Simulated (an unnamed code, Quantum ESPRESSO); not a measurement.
# Ni(111), 5 layers: vacuum level and surface dipole, part 2 of 6

Aim: the work function of each face of Ni(111), 5 layers, and how it moves with functional, pseudopotentials and boundary condition.

Quantum ESPRESSO 7.5; plane-wave DFT, PBE, GBRV ultrasoft pseudopotentials; geometry and cross-check by the unnamed code with PAW datasets.

So far. Step 2 (Geometry from the unnamed code):  Held were the atoms numbered 3; the forces quoted are those on the free ones.

## Step 3: SCF with pw.x

One self-consistent run gives the Fermi level and the density from which pp.x builds the potential.

Level of this step: plane-wave DFT, PBE, GBRV ultrasoft pseudopotentials (Quantum ESPRESSO 7.5).

Contents of scf.in:

```
&control
  prefix = 'scf'
  outdir = './out'
  pseudo_dir = './pseudo'
  calculation = 'scf'
  tprnfor = .true.
/
&system
  ibrav = 0
  nat = 5
  ntyp = 1
  ecutwfc = 40
  ecutrho = 200
  occupations = 'smearing'
  smearing = 'mv'
  degauss = 0.02
  nspin = 2
  starting_magnetization(1) = 0.12
/
&electrons
  conv_thr = 1e-07
  mixing_beta = 0.4
  electron_maxstep = 120
  mixing_mode = 'local-TF'
/
ATOMIC_SPECIES
  Ni  58.6934  ni_pbe_v1.4.uspp.F.UPF
CELL_PARAMETERS angstrom
  2.48901586975992 0.00000000000000 0.00000000000000
  1.24450793487996 2.15555097363471 0.00000000000000
  0.00000000000000 0.00000000000000 24.12909179020000
ATOMIC_POSITIONS crystal
  Ni  0.666666666667 0.666666666667 0.332744791999
  Ni  0.000000000000 -0.000000000000 0.415799910251
  Ni  0.333333333333 0.333333333333 0.500000000000
  Ni  0.666666666667 0.666666666667 0.584199870084
  Ni  -0.000000000000 -0.000000000000 0.667254826827
K_POINTS automatic
  12 12 1 0 0 0
```

On the command line:

```
> OMP_NUM_THREADS=1 mpirun -n 8 pw.x -nk 8 -in scf.in > scf.out
```

The log of the run:

```text
Program PWSCF v.7.5 starts
[citation notice left out]

     Parallel version (MPI & OpenMP), running on       8 processor cores
     Number of MPI processes:                 8
     Threads/MPI process:                     1

     MPI processes distributed on     1 nodes
[...]
Current dimensions of program PWSCF are:
     Max number of different atomic species (ntypx) = 10
     Max number of k-points (npk) =  40000
     Max angular momentum in pseudopotentials (lmaxx) =  4
     Message from routine setup:
     using ibrav=0 with symmetry is DISCOURAGED, use correct ibrav instead

     K-points division:     npool     =       8
     Subspace diagonalization in iterative solution of the eigenvalue problem:
     a serial algorithm will be used

     G-vector sticks info
     --------------------
     sticks:   dense  smooth     PW     G-vecs:    dense   smooth      PW
     Sum         313     253     85                41833    30003    5951

     Using Slab Decomposition

     bravais-lattice index     =            0
     lattice parameter (alat)  =       4.7036  a.u.
     unit-cell volume          =     873.6220 (a.u.)^3
     number of atoms/cell      =            5
     number of atomic types    =            1
     number of electrons       =        90.00
     number of Kohn-Sham states=           54
     kinetic-energy cutoff     =      40.0000  Ry
     charge density cutoff     =     200.0000  Ry
     scf convergence threshold =      1.0E-07
     mixing beta               =       0.4000
     number of iterations used =            8  local-TF  mixing
     Exchange-correlation=  SLA  PW   PBX  PBC
                           (   1   4   3   4   0   0   0)

     celldm(1)=   4.703558  celldm(2)=   0.000000  celldm(3)=   0.000000
     celldm(4)=   0.000000  celldm(5)=   0.000000  celldm(6)=   0.000000

     crystal axes: (cart. coord. in units of alat)
               a(1) = (   1.000000   0.000000   0.000000 )
               a(2) = (   0.500000   0.866025   0.000000 )
               a(3) = (   0.000000   0.000000   9.694230 )

     reciprocal axes: (cart. coord. in units 2 pi/alat)
               b(1) = (  1.000000 -0.577350  0.000000 )
               b(2) = (  0.000000  1.154701  0.000000 )
               b(3) = (  0.000000  0.000000  0.103154 )

     PseudoPot. # 1 for Ni read from file:
     ./pseudo/ni_pbe_v1.4.uspp.F.UPF
     Pseudo is Ultrasoft + core correction, Zval = 18.0
     Generated by new atomic code, or converted to UPF format
     Using radial grid of  865 points,  6 beta functions with:
                l(1) =   0
                l(2) =   0
                l(3) =   1
                l(4) =   1
                l(5) =   2
                l(6) =   2
     Q(r) pseudized with 10 coefficients,  rinner =    0.980   0.980   0.980
                                                       0.980   0.980

     atomic species   valence    mass     pseudopotential
     Ni               18.00    58.69340     Ni( 1.00)

     Starting magnetic structure
     atomic species   magnetization
     Ni              0.120

     12 Sym. Ops., with inversion, found ( 6 have fractional translation)

   Cartesian axes

     site n.     atom                  positions (alat units)
         1        Ni     tau(   1) = (   1.0000000   0.5773503   3.2257045  )
         2        Ni     tau(   2) = (   0.0000000   0.0000000   4.0308599  )
         3        Ni     tau(   3) = (   0.5000000   0.2886751   4.8471149  )
         4        Ni     tau(   4) = (   1.0000000   0.5773503   5.6633678  )
         5        Ni     tau(   5) = (   0.0000000   0.0000000   6.4685216  )

     number of k points=    19  Marzari-Vanderbilt smearing, width (Ry)=  0.0200
                       cart. coord. in units 2pi/alat
        k(    1) = (   0.0000000   0.0000000   0.0000000), wk =   0.0069444
        k(    2) = (   0.0000000   0.0962250   0.0000000), wk =   0.0416667
        k(    3) = (   0.0000000   0.1924501   0.0000000), wk =   0.0416667
        k(    4) = (   0.0000000   0.2886751   0.0000000), wk =   0.0416667
        k(    5) = (   0.0000000   0.3849002   0.0000000), wk =   0.0416667
        k(    6) = (   0.0000000   0.4811252   0.0000000), wk =   0.0416667
        k(    7) = (   0.0000000  -0.5773503   0.0000000), wk =   0.0208333
        k(    8) = (   0.0833333   0.1443376   0.0000000), wk =   0.0416667
        k(    9) = (   0.0833333   0.2405626   0.0000000), wk =   0.0833333
        k(   10) = (   0.0833333   0.3367877   0.0000000), wk =   0.0833333
[...]
k(   19) = (   0.3333333  -0.5773503   0.0000000), wk =   0.0138889

     Dense  grid:    41833 G-vectors     FFT dimensions: (  24,  24, 216)

     Smooth grid:    30003 G-vectors     FFT dimensions: (  24,  24, 192)

     Check: negative core charge=   -0.000016
     Generating pointlists ...
     new r_m :   0.4087 (alat units)  1.9223 (a.u.) for type    1

     Initial potential from superposition of free atoms

     starting charge      80.0000, renormalised to      90.0000

     negative rho (up, down):  1.255E-03 9.862E-04
     Starting wfcs are   65 randomized atomic wfcs

     Self-consistent Calculation

     iteration #  1     ecut=    40.00 Ry     beta= 0.40
     Davidson diagonalization with overlap
     ethr =  1.00E-02,  avg # of iterations =  9.8

     negative rho (up, down):  1.944E-01 1.877E-01

     total energy              =   -1661.91405857 Ry
     estimated scf accuracy    <    1475.05846794 Ry

     total magnetization       =     0.67 Bohr mag/cell
     absolute magnetization    =     0.82 Bohr mag/cell

     iteration #  2     ecut=    40.00 Ry     beta= 0.40
[...]
negative rho (up, down):  9.129E-02 8.760E-02

[...]
total energy              =   -1715.61704550 Ry
     estimated scf accuracy    <      16.14831469 Ry

     total magnetization       =     5.37 Bohr mag/cell
     absolute magnetization    =     5.77 Bohr mag/cell

     iteration #  3     ecut=    40.00 Ry     beta= 0.40
[...]
negative rho (up, down):  3.337E-02 3.167E-02

[...]
total energy              =   -1716.53852816 Ry
     estimated scf accuracy    <       2.40590838 Ry

[...]
negative rho (up, down):  4.577E-03 4.466E-03

[...]
total energy              =   -1716.29263760 Ry
     estimated scf accuracy    <       0.00985607 Ry

     total magnetization       =     3.57 Bohr mag/cell
     absolute magnetization    =     4.13 Bohr mag/cell

     iteration # 18     ecut=    40.00 Ry     beta= 0.40
[...]
negative rho (up, down):  2.120E-03 2.108E-03

[...]
total energy              =   -1716.29330171 Ry
     estimated scf accuracy    <       0.00162513 Ry

     total magnetization       =     3.58 Bohr mag/cell
     absolute magnetization    =     4.14 Bohr mag/cell

     iteration # 19     ecut=    40.00 Ry     beta= 0.40
[...]
negative rho (up, down):  9.224E-04 9.543E-04

[...]
total energy              =   -1716.29335300 Ry
     estimated scf accuracy    <       0.00014532 Ry

     total magnetization       =     3.57 Bohr mag/cell
     absolute magnetization    =     4.14 Bohr mag/cell

     iteration # 20     ecut=    40.00 Ry     beta= 0.40
[...]
negative rho (up, down):  5.875E-04 6.283E-04

[...]
total energy              =   -1716.29336090 Ry
     estimated scf accuracy    <       0.00002122 Ry

     total magnetization       =     3.58 Bohr mag/cell
     absolute magnetization    =     4.14 Bohr mag/cell

     iteration # 21     ecut=    40.00 Ry     beta= 0.40
[...]
negative rho (up, down):  3.074E-04 3.844E-04

[...]
total energy              =   -1716.29337434 Ry
     estimated scf accuracy    <       0.00000927 Ry

     total magnetization       =     3.58 Bohr mag/cell
     absolute magnetization    =     4.14 Bohr mag/cell

     iteration # 22     ecut=    40.00 Ry     beta= 0.40
[...]
negative rho (up, down):  2.796E-04 3.637E-04

[...]
total energy              =   -1716.29337637 Ry
     estimated scf accuracy    <       0.00000052 Ry

     total magnetization       =     3.58 Bohr mag/cell
     absolute magnetization    =     4.14 Bohr mag/cell

     iteration # 23     ecut=    40.00 Ry     beta= 0.40
[...]
negative rho (up, down):  2.609E-04 3.448E-04

     Magnetic moment per site  (integrated on atomic sphere of radius R)
     atom   1 (R=0.409)  charge= 16.5816  magn=  0.7722
     atom   2 (R=0.409)  charge= 16.6511  magn=  0.7718
     atom   3 (R=0.409)  charge= 16.6495  magn=  0.7287
     atom   4 (R=0.409)  charge= 16.6511  magn=  0.7718
     atom   5 (R=0.409)  charge= 16.5816  magn=  0.7722

[...]
End of self-consistent calculation

 ------ SPIN UP ------------

          k = 0.0000 0.0000 0.0000 (  3775 PWs)   bands (ev):

   -99.2099 -99.2067 -99.1571 -98.9354 -98.9344 -59.6603 -59.5997 -59.5074
   -59.4934 -59.4934 -59.4909 -59.4909 -59.4301 -59.4301 -59.2849 -59.2849
   -59.2840 -59.2840 -59.1907 -59.1897  -4.1847  -3.2571  -1.8847  -0.6855
    -0.3118   1.9405   2.0150   2.1386   2.1386   2.2028   2.2047   2.2047
     2.2459   2.2459   2.4292   2.4292   2.4730   2.4730   2.5819   3.2410
     3.2410   3.2775   3.2775   3.5188   3.5188   3.8082   3.8082   3.9280
     3.9280   4.1666   4.8296   9.0911   9.4876  10.0729

          k = 0.0000 0.0962 0.0000 (  3747 PWs)   bands (ev):

   -99.2082 -99.2052 -99.1558 -98.9339 -98.9329 -59.6566 -59.5987 -59.5147
   -59.5041 -59.4963 -59.4954 -59.4936 -59.4404 -59.4326 -59.2956 -59.2946
   -59.2876 -59.2866 -59.1895 -59.1885  -3.9458  -3.0269  -1.6690  -0.4896
    -0.1463   1.8084   1.8957   2.0705   2.1091   2.1849   2.2192   2.2469
     2.2840   2.3409   2.4029   2.4287   2.4773   2.5081   2.5677   3.1353
     3.1495   3.3093   3.3098   3.3500   3.4695   3.5253   3.8106   3.8432
     3.9336   4.8249   5.5891   9.3068   9.7149  10.2645

          k = 0.0000 0.1925 0.0000 (  3732 PWs)   bands (ev):

   -99.2037 -99.2011 -99.1522 -98.9300 -98.9290 -59.6470 -59.5970 -59.5419
   -59.5336 -59.5043 -59.5011 -59.5006 -59.4678 -59.4394 -59.3246 -59.3236
   -59.2948 -59.2938 -59.1867 -59.1857  -3.2528  -2.3693  -1.0758   0.0240
     0.2843   1.4939   1.6641   1.7874   1.8569   2.0933   2.1916   2.2833
     2.3638   2.3704   2.5144   2.5366   2.5927   2.6947   2.8316   2.8477
     2.9840   3.0880   3.1725   3.3176   3.5352   3.5595   3.8109   3.9465
     4.3826   5.7783   6.8906   9.9458  10.3965  10.8339

          k = 0.0000 0.2887 0.0000 (  3716 PWs)   bands (ev):

   -99.1977 -99.1955 -99.1474 -98.9245 -98.9236 -59.6352 -59.5979 -59.5792
   -59.5736 -59.5151 -59.5113 -59.5067 -59.5017 -59.4487 -59.3637 -59.3627
   -59.3047 -59.3037 -59.1829 -59.1819  -2.1974  -1.4182  -0.3451   0.5055
     0.7382   1.1038   1.4170   1.5956   1.6676   1.9636   2.1942   2.2454
     2.4209   2.4282   2.5500   2.6188   2.7105   2.8975   3.0133   3.0166
     3.1965   3.2526   3.2865   3.4224   3.5715   3.8101   3.8436   3.9618
     5.0727   6.8809   8.4300  10.9789  11.5268  11.7824

          k = 0.0000 0.3849 0.0000 (  3720 PWs)   bands (ev):

   -99.1916 -99.1898 -99.1425 -98.9191 -98.9181 -59.6377 -59.6173 -59.6096
   -59.5928 -59.5320 -59.5260 -59.5216 -59.5118 -59.4580 -59.4020 -59.4009
   -59.3146 -59.3136 -59.1791 -59.1781  -1.0299  -0.5203   0.0473   0.5467
     0.7352   0.8574   1.1526   1.4968   1.8899   1.9470   2.2286   2.3254
     2.3435   2.6651   2.6748   2.9240   3.0511   3.1419   3.4121   3.4551
     3.5306   3.6139   3.6390   3.6987   3.7349   3.8379   3.9788   4.3007
     5.9861   8.1211  10.1512  12.2053  12.8950  13.1323

          k = 0.0000 0.4811 0.0000 (  3750 PWs)   bands (ev):

   -99.1872 -99.1856 -99.1390 -98.9152 -98.9142 -59.6607 -59.6450 -59.6241
   -59.5849 -59.5484 -59.5340 -59.5291 -59.5184 -59.4650 -59.4292 -59.4281
   -59.3219 -59.3209 -59.1765 -59.1755  -0.2877  -0.0505   0.1218   0.4651
     0.5345   0.7215   0.9135   1.4132   1.9209   2.1259   2.2588   2.3655
     2.4084   2.6232   3.0680   3.1854   3.4375   3.6473   3.7293   3.8153
     3.8595   3.8904   3.9672   4.0273   4.0525   4.1336   4.7943   5.4107
     7.0258   8.7493  10.9109  11.4182  11.9296  12.9409

[...]
the Fermi energy is     4.6586 ev

!    total energy              =   -1716.29337671 Ry
     estimated scf accuracy    <       0.00000002 Ry
     smearing contrib. (-TS)   =      -0.00017047 Ry
     internal energy E=F+TS    =   -1716.29320624 Ry

     The total energy is F=E-TS. E is the sum of the following terms:
     one-electron contribution =  -14906.33178611 Ry
     hartree contribution      =    7467.70644571 Ry
     xc contribution           =    -177.69419987 Ry
     ewald contribution        =    5900.02633403 Ry

     total magnetization       =     3.58 Bohr mag/cell
     absolute magnetization    =     4.14 Bohr mag/cell

     convergence has been achieved in  23 iterations

     negative rho (up, down):  2.609E-04 3.448E-04

     Forces acting on atoms (cartesian axes, Ry/au):

     atom    1 type  1   force =     0.00000000    0.00000000    0.00073827
     atom    2 type  1   force =     0.00000000    0.00000000    0.00005154
     atom    3 type  1   force =     0.00000000    0.00000000    0.00000000
     atom    4 type  1   force =     0.00000000    0.00000000   -0.00005154
     atom    5 type  1   force =    -0.00000000   -0.00000000   -0.00073827

     Total force =     0.001047     Total SCF correction =     0.000645
     SCF correction compared to forces is large: reduce conv_thr to get better values

[...]
=------------------------------------------------------------------------------=
   JOB DONE.
=------------------------------------------------------------------------------=
```

Numbers from this step:

| Property | Result |
| --- | --- |
| free energy | -23351.3610 eV |
| Fermi energy | 4.659 eV |
| magnetization | 3.58 μB |
| absolute magnetization | 4.14 μB |
| site moments | 0.7722, 0.7718, 0.7287, 0.7718, 0.7722 μB |

The run needed 23 iterations to bring the estimated error under 1e-07 Ry; the largest force on any atom, held or free, is 0.02 eV/Å. The cell keeps a moment of 3.6 μB.

## Step 4: Electrostatic potential

The vacuum level is read from the electrostatic potential (plot_num = 11), averaged over planes.

Contents of pot.in:

```
&inputpp
  prefix = 'scf'
  outdir = './out'
  filplot = 'pot.dat'
  plot_num = 11
/
```

On the command line:

```
> OMP_NUM_THREADS=1 mpirun -n 8 pp.x -in pot.in > pot.out
```

The log of the run:

```text
[banner, memory and clock lines left out]
Program POST-PROC v.7.5 starts

          URL

     ./out/scf.save/

     IMPORTANT: XC functional enforced from input :
     Exchange-correlation= PBE
                           (   1   4   3   4   0   0   0)
     Any further DFT definition will be discarded
     Please, verify this is what you really want

     Check: negative core charge=   -0.000016

     negative rho (up, down):  2.609E-04 3.448E-04

     Calling punch_plot, plot_num =  11
     Writing data to file  pot.dat
     Message from routine chdens:
     namelist plot not found or invalid, exiting
```

Numbers from this step:

| Property | Result |
| --- | --- |
| work function of the upper face | 5.038 eV |
| slope of the potential above | 5.48e-4 eV/Å |
| upper vacuum line continued to the top atoms, over the Fermi level | 5.035 eV |
| work function of the lower face | 5.039 eV |
| slope of the potential below | -6.24e-5 eV/Å |
| lower vacuum line continued to the bottom atoms, over the Fermi level | 5.039 eV |

The potential energy, planar mean oscillates, so the rows of the table below give means over windows of 2.01 Å about each position, cut where the curve ends. Its maxima inside the range that stand out by 2 % of the span (Å: eV): 9.0: -0.520, 11.1: -0.374, 13.1: -0.376, 15.1: -0.523. Its minima: 8.0: -25.3, 10.1: -25.4, 12.1: -25.4, 14.1: -25.4, 16.1: -25.3.

Electrostatic potential energy of an electron; zero at the Fermi level. The potential energy, planar mean by z; means over each step:

z (Å), potential energy, planar mean (eV) and a bar from the least value:
```
     1.00        5.0 ##############################
     3.01        5.0 ##############################
     5.02        5.0 ##############################
     7.03       -3.6 ##############
     9.04      -11.2 
    11.05      -10.9 #
    13.06      -10.9 #
    15.07      -11.2 
    17.08       -3.7 ##############
    19.09        5.0 ##############################
    21.10        5.0 ##############################
    23.11        5.0 ##############################
```

Electrostatic potential energy in the ca plane at fractional y = 0.667, with atoms of Ni within 0.2 Å of it. With pseudopotentials it is smooth inside the atoms' cores, unlike the true potential.

Ten even steps from '0' (-83 eV) to '9' (5 eV), each cell a mean:
```
99999985358999899998999743689989999999999999
99999971027999999999998500389999999999999999
99999960016999999999998400279999999999999999
99999972027999999999998610489999999999999999
99999987678998899988899866899888999999999999
99999999899987789987899988999878999999999999
99999999999987789987799999999877899999999999
99999998889988889987899988999888999999999999
```
Columns run along c (16.0 Å, from fractional 0.21 to 0.87 of the cell; values clipped at the 3rd and 97th percentile), rows up along a (2.5 Å). Atoms in or near the plane, at fractional coordinates: Ni at (0.33, 0.67), Ni at (0.58, 0.67).

The vacuum is flat to 0.5 meV/Å, so its level is well defined. Inside the slab the curve depends on the local part of the pseudopotentials; only the vacuum level has a meaning of its own.

## Step 5: Planar and running averages

A running mean over one period damps the atomic wiggles and leaves the mean of this pseudopotential's potential.

Contents of avg.in:

```
1
pot.dat
1.0
475
3
3.8404392814
```

On the command line:

```
> OMP_NUM_THREADS=1 average.x < avg.in > avg.out
```

The log of the run:

```text
[banner, memory and clock lines left out]
Program AVERAGE v.7.5 starts

          URL

     Reading header from file  pot.dat
     Reading data from file  pot.dat
     Output written to file avg.dat

[...]
```

This step gave:

```
average.x's running mean inside the slab, on the run's own zero                  : -6.368 eV
mean potential by an exact Fourier window inside the slab, on the run's own zero : -6.369 eV
```

Electrostatic potential energy of an electron; zero at the Fermi level; window 2.0323 Å. Potential energy against z:

```csv
z (Å),planar mean (eV),running mean (eV)
0.0,5.04,5.04
0.5,5.04,5.04
1.0,5.04,5.04
1.5,5.04,5.04
2.0,5.04,5.04
2.5,5.04,5.04
3.0,5.04,5.04
3.5,5.04,5.04
4.0,5.04,5.04
4.5,5.03,5.03
5.0,5.02,4.99
5.5,4.97,4.87
6.0,4.80,4.41
6.5,4.16,2.64
7.0,1.82,-3.14
7.5,-8.10,-9.04
8.0,-25.2,-10.7
8.5,-10.5,-11.1
9.0,-0.532,-11.3
9.5,-8.25,-11.2
10.0,-25.3,-11.1
10.5,-10.8,-11.0
11.0,-0.453,-11.0
11.5,-7.05,-11.0
12.0,-24.9,-11.0
12.5,-12.2,-11.0
13.0,-0.613,-11.0
13.5,-5.99,-11.0
14.0,-24.5,-11.1
14.5,-13.6,-11.1
15.0,-0.823,-11.3
15.5,-5.71,-11.2
16.0,-24.4,-10.8
16.5,-13.6,-9.76
17.0,0.518,-5.03
17.5,3.80,1.58
18.0,4.70,4.15
18.5,4.95,4.80
19.0,5.01,4.97
19.5,5.03,5.02
20.0,5.04,5.03
20.5,5.04,5.04
21.0,5.04,5.04
21.5,5.04,5.04
22.0,5.04,5.04
22.5,5.04,5.04
23.0,5.04,5.04
23.5,5.04,5.04
24.0,5.04,5.04
```

Where the running mean is not flat inside, average.x's window, rounded to the grid, doesn't match the spacings there.

[end of part 2 of 6]

[Logs are printed without paths, hosts, clocks, repeated set-up lines and the standing remarks that a program may print on its own settings, such as how far it seeks lower states.]

[Hosts, paths, dates, database ids (printed as entryN), source tags and the programs' standing remarks are cut or masked in the printed files.]

[Maps of the electrostatic potential energy from the unnamed code leave out the sawtooth potential of an applied field or a dipole correction, so their vacuum need not be flat; planar profiles and work functions include it.]
